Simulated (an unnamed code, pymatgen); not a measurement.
# Simulating diffraction from Be5Ga3

Wanted: positions, intensities and indices of the lines of Be5Ga3. A made-up structure: cell and coordinates come from a PBE relaxation of a made-up starting structure.

Library: pymatgen 2026.9.24; kinematic powder X-ray diffraction, neutral independent atoms without anomalous dispersion, Lorentz-polarisation factor of an unpolarised beam without monochromator. For the neutron runs: kinematic powder neutron diffraction, constant wavelength, bound coherent scattering lengths of natural elements, Lorentz factor 1/(sin² θ cos θ), nuclear scattering alone.

## Run 1: Ag Kα (mean) X-rays, λ = 0.560885 Å

Contents of run.py:

```python
from pymatgen.analysis.diffraction.xrd import XRDCalculator
from pymatgen.core import Lattice, Structure

s = Structure.from_spacegroup(
    "Cmmm", Lattice.orthorhombic(7.13436, 7.28528, 3.6125),
    ["Ga", "Ga", "Be", "Be", "Be"],
    [[0.5, 0.27155, 0.5],
     [0.5, 0, 0],
     [0.75477, 0, 0.5],
     [0.25, 0.75, 0],
     [0, 0, 0]], tol=1e-3)
print(s.composition.formula, "|", len(s), "sites | density %.3f g/cm^3" % s.density)
calc = XRDCalculator(wavelength="AgKa")
pat = calc.get_pattern(s, two_theta_range=(1, 20))
print("two_theta,d_spacing,intensity,reflections")
for tt, d, i, hkls in zip(pat.x, pat.d_hkls, pat.y, pat.hkls):
    if i < 0.5:
        continue
    print(f"{tt:.3f},{d:.4f},{i:.2f}," + " ".join("(" + " ".join(map(str, h["hkl"])) + ")x%d" % h["multiplicity"] for h in hkls))
```

```console
$ python run.py
```

```text
Be10 Ga6 | 16 sites | density 4.497 g/cm^3
two_theta,d_spacing,intensity,reflections
6.308,5.0973,15.76,(1 1 0)x4
8.831,3.6426,6.58,(0 2 0)x2
8.905,3.6125,7.63,(0 0 1)x2
9.018,3.5672,66.73,(2 0 0)x2
10.920,2.9474,31.92,(1 1 1)x8
12.554,2.5650,56.87,(0 2 1)x4
12.635,2.5486,5.55,(2 2 0)x4
12.687,2.5382,6.50,(2 0 1)x4
14.014,2.2989,17.26,(1 3 0)x4
14.252,2.2607,2.50,(3 1 0)x4
15.478,2.0825,100.00,(2 2 1)x8
16.830,1.9164,9.94,(3 1 1)x8
17.715,1.8213,14.90,(0 4 0)x2
17.864,1.8062,17.35,(0 0 2)x2
18.093,1.7836,16.71,(4 0 0)x2
18.962,1.7025,2.12,(1 1 2)x8
19.001,1.6991,7.51,(3 3 0)x4
19.859,1.6263,0.89,(0 4 1)x4
19.911,1.6221,13.46,(2 4 0)x4
19.960,1.6182,1.57,(0 2 2)x4
```

Run time: 1.2 s on 4 threads of Intel(R) Xeon(R) CPU @ 2.60GHz (Ice Lake), with other jobs on the host, peak memory 0.16 GiB.

20 lines are printed; the strongest is 221 at 15.48° (d = 2.083 Å).

## Run 2: neutrons of λ = 1.622 Å

run.py:

```python
from pymatgen.analysis.diffraction.neutron import NDCalculator
from pymatgen.core import Lattice, Structure

s = Structure.from_spacegroup(
    "Cmmm", Lattice.orthorhombic(7.13436, 7.28528, 3.6125),
    ["Ga", "Ga", "Be", "Be", "Be"],
    [[0.5, 0.27155, 0.5],
     [0.5, 0, 0],
     [0.75477, 0, 0.5],
     [0.25, 0.75, 0],
     [0, 0, 0]], tol=1e-3)
print(s.composition.formula, "|", len(s), "sites | density %.3f g/cm^3" % s.density)
calc = NDCalculator(wavelength=1.622, debye_waller_factors={"Ga": 0.72, "Be": 1.14})
pat = calc.get_pattern(s, two_theta_range=(5, 70))
print("2theta      d       I   hkl x multiplicity")
for tt, d, i, hkls in zip(pat.x, pat.d_hkls, pat.y, pat.hkls):
    if i >= 0.1:
        print("%7.3f %7.4f %7.2f  " % (tt, d, i) + " ".join("(" + " ".join(map(str, h["hkl"])) + ")x%d" % h["multiplicity"] for h in hkls))
```

```console
$ python run.py
```

```text
Be10 Ga6 | 16 sites | density 4.497 g/cm^3
2theta      d       I   hkl x multiplicity
 18.310  5.0973    0.72  (1 1 0)x4
 31.943  2.9474    0.23  (1 1 1)x8
 41.315  2.2989    0.42  (1 3 0)x4
 45.838  2.0825  100.00  (2 2 1)x8
 49.436  1.9395    0.77  (1 3 1)x8
 52.883  1.8213   18.02  (0 4 0)x2
 53.359  1.8062   19.03  (0 0 2)x2
 54.091  1.7836   18.47  (4 0 0)x2
 56.895  1.7025    0.13  (1 1 2)x8
 57.020  1.6991    0.45  (3 3 0)x4
 63.670  1.5375    0.83  (3 3 1)x8
 69.234  1.4276    0.64  (1 5 0)x4
 69.641  1.4203    0.37  (1 3 2)x8
```

Run time: 1.2 s on 4 threads of Intel(R) Xeon(R) CPU @ 2.60GHz (Ice Lake) (shared host), peak memory 0.16 GiB.

13 lines are printed; the strongest is 221 at 45.84° (d = 2.083 Å).

## Run 3

File run.py:

```python
from pymatgen.analysis.diffraction.xrd import XRDCalculator
from pymatgen.core import Lattice, Structure

s = Structure.from_spacegroup(
    "Cmmm", Lattice.orthorhombic(7.13436, 7.28528, 3.6125),
    ["Ga", "Ga", "Be", "Be", "Be"],
    [[0.5, 0.27155, 0.5],
     [0.5, 0, 0],
     [0.75477, 0, 0.5],
     [0.25, 0.75, 0],
     [0, 0, 0]], tol=1e-3)
print(s.composition.formula, "|", len(s), "sites | density %.3f g/cm^3" % s.density)
calc = XRDCalculator(wavelength="MoKa", debye_waller_factors={"Ga": 40.0, "Be": 40.0})
pat = calc.get_pattern(s, two_theta_range=(0, 30))
from math import pi
print("  2theta        Q        d        I  hkl")
for tt, d, i, hkls in zip(pat.x, pat.d_hkls, pat.y, pat.hkls):
    if i >= 2:
        print(f"{tt:8.3f} {2 * pi / d:8.4f} {d:8.4f} {i:8.2f}  " + " ".join("(" + " ".join(map(str, h["hkl"])) + ")x%d" % h["multiplicity"] for h in hkls))
```

```console
$ python run.py
```

```text
Be10 Ga6 | 16 sites | density 4.497 g/cm^3
  2theta        Q        d        I  hkl
   7.995   1.2327   5.0973    52.83  (1 1 0)x4
  11.197   1.7249   3.6426    10.52  (0 2 0)x2
  11.291   1.7393   3.6125    11.90  (0 0 1)x2
  11.435   1.7614   3.5672   100.00  (2 0 0)x2
  13.850   2.1318   2.9474    22.98  (1 1 1)x8
  15.927   2.4496   2.5650    19.53  (0 2 1)x4
  16.096   2.4754   2.5382     2.09  (2 0 1)x4
  17.785   2.7331   2.2989     2.81  (1 3 0)x4
  19.650   3.0171   2.0825     7.09  (2 2 1)x8
```

It took 1.2 s on 4 threads of Intel(R) Xeon(R) CPU @ 2.60GHz (Ice Lake), on a shared host, peak memory 0.21 GiB.

What went wrong?

The fault: Debye-Waller factor far too large. B = 40 Å² means r.m.s. displacements of 0.71 Å, past melting; high-angle lines vanish. This output isn't the pattern of the compound under the conditions meant.

**Reading.** The cell of run 1 is orthorhombic, Cmmm. All indices obey h+k=2n, so the lattice is C-centred (C). The space group sets no further condition on zones or rows. Absences alone leave C222, Cmm2, C2mm, Cm2m and Cmmm; intensities must choose among them.

[Logs are printed without paths, hosts, clocks, repeated set-up lines and the standing remarks that a program may print on its own settings, such as how far it seeks lower states.]

[A formula made up here can match a known compound.]
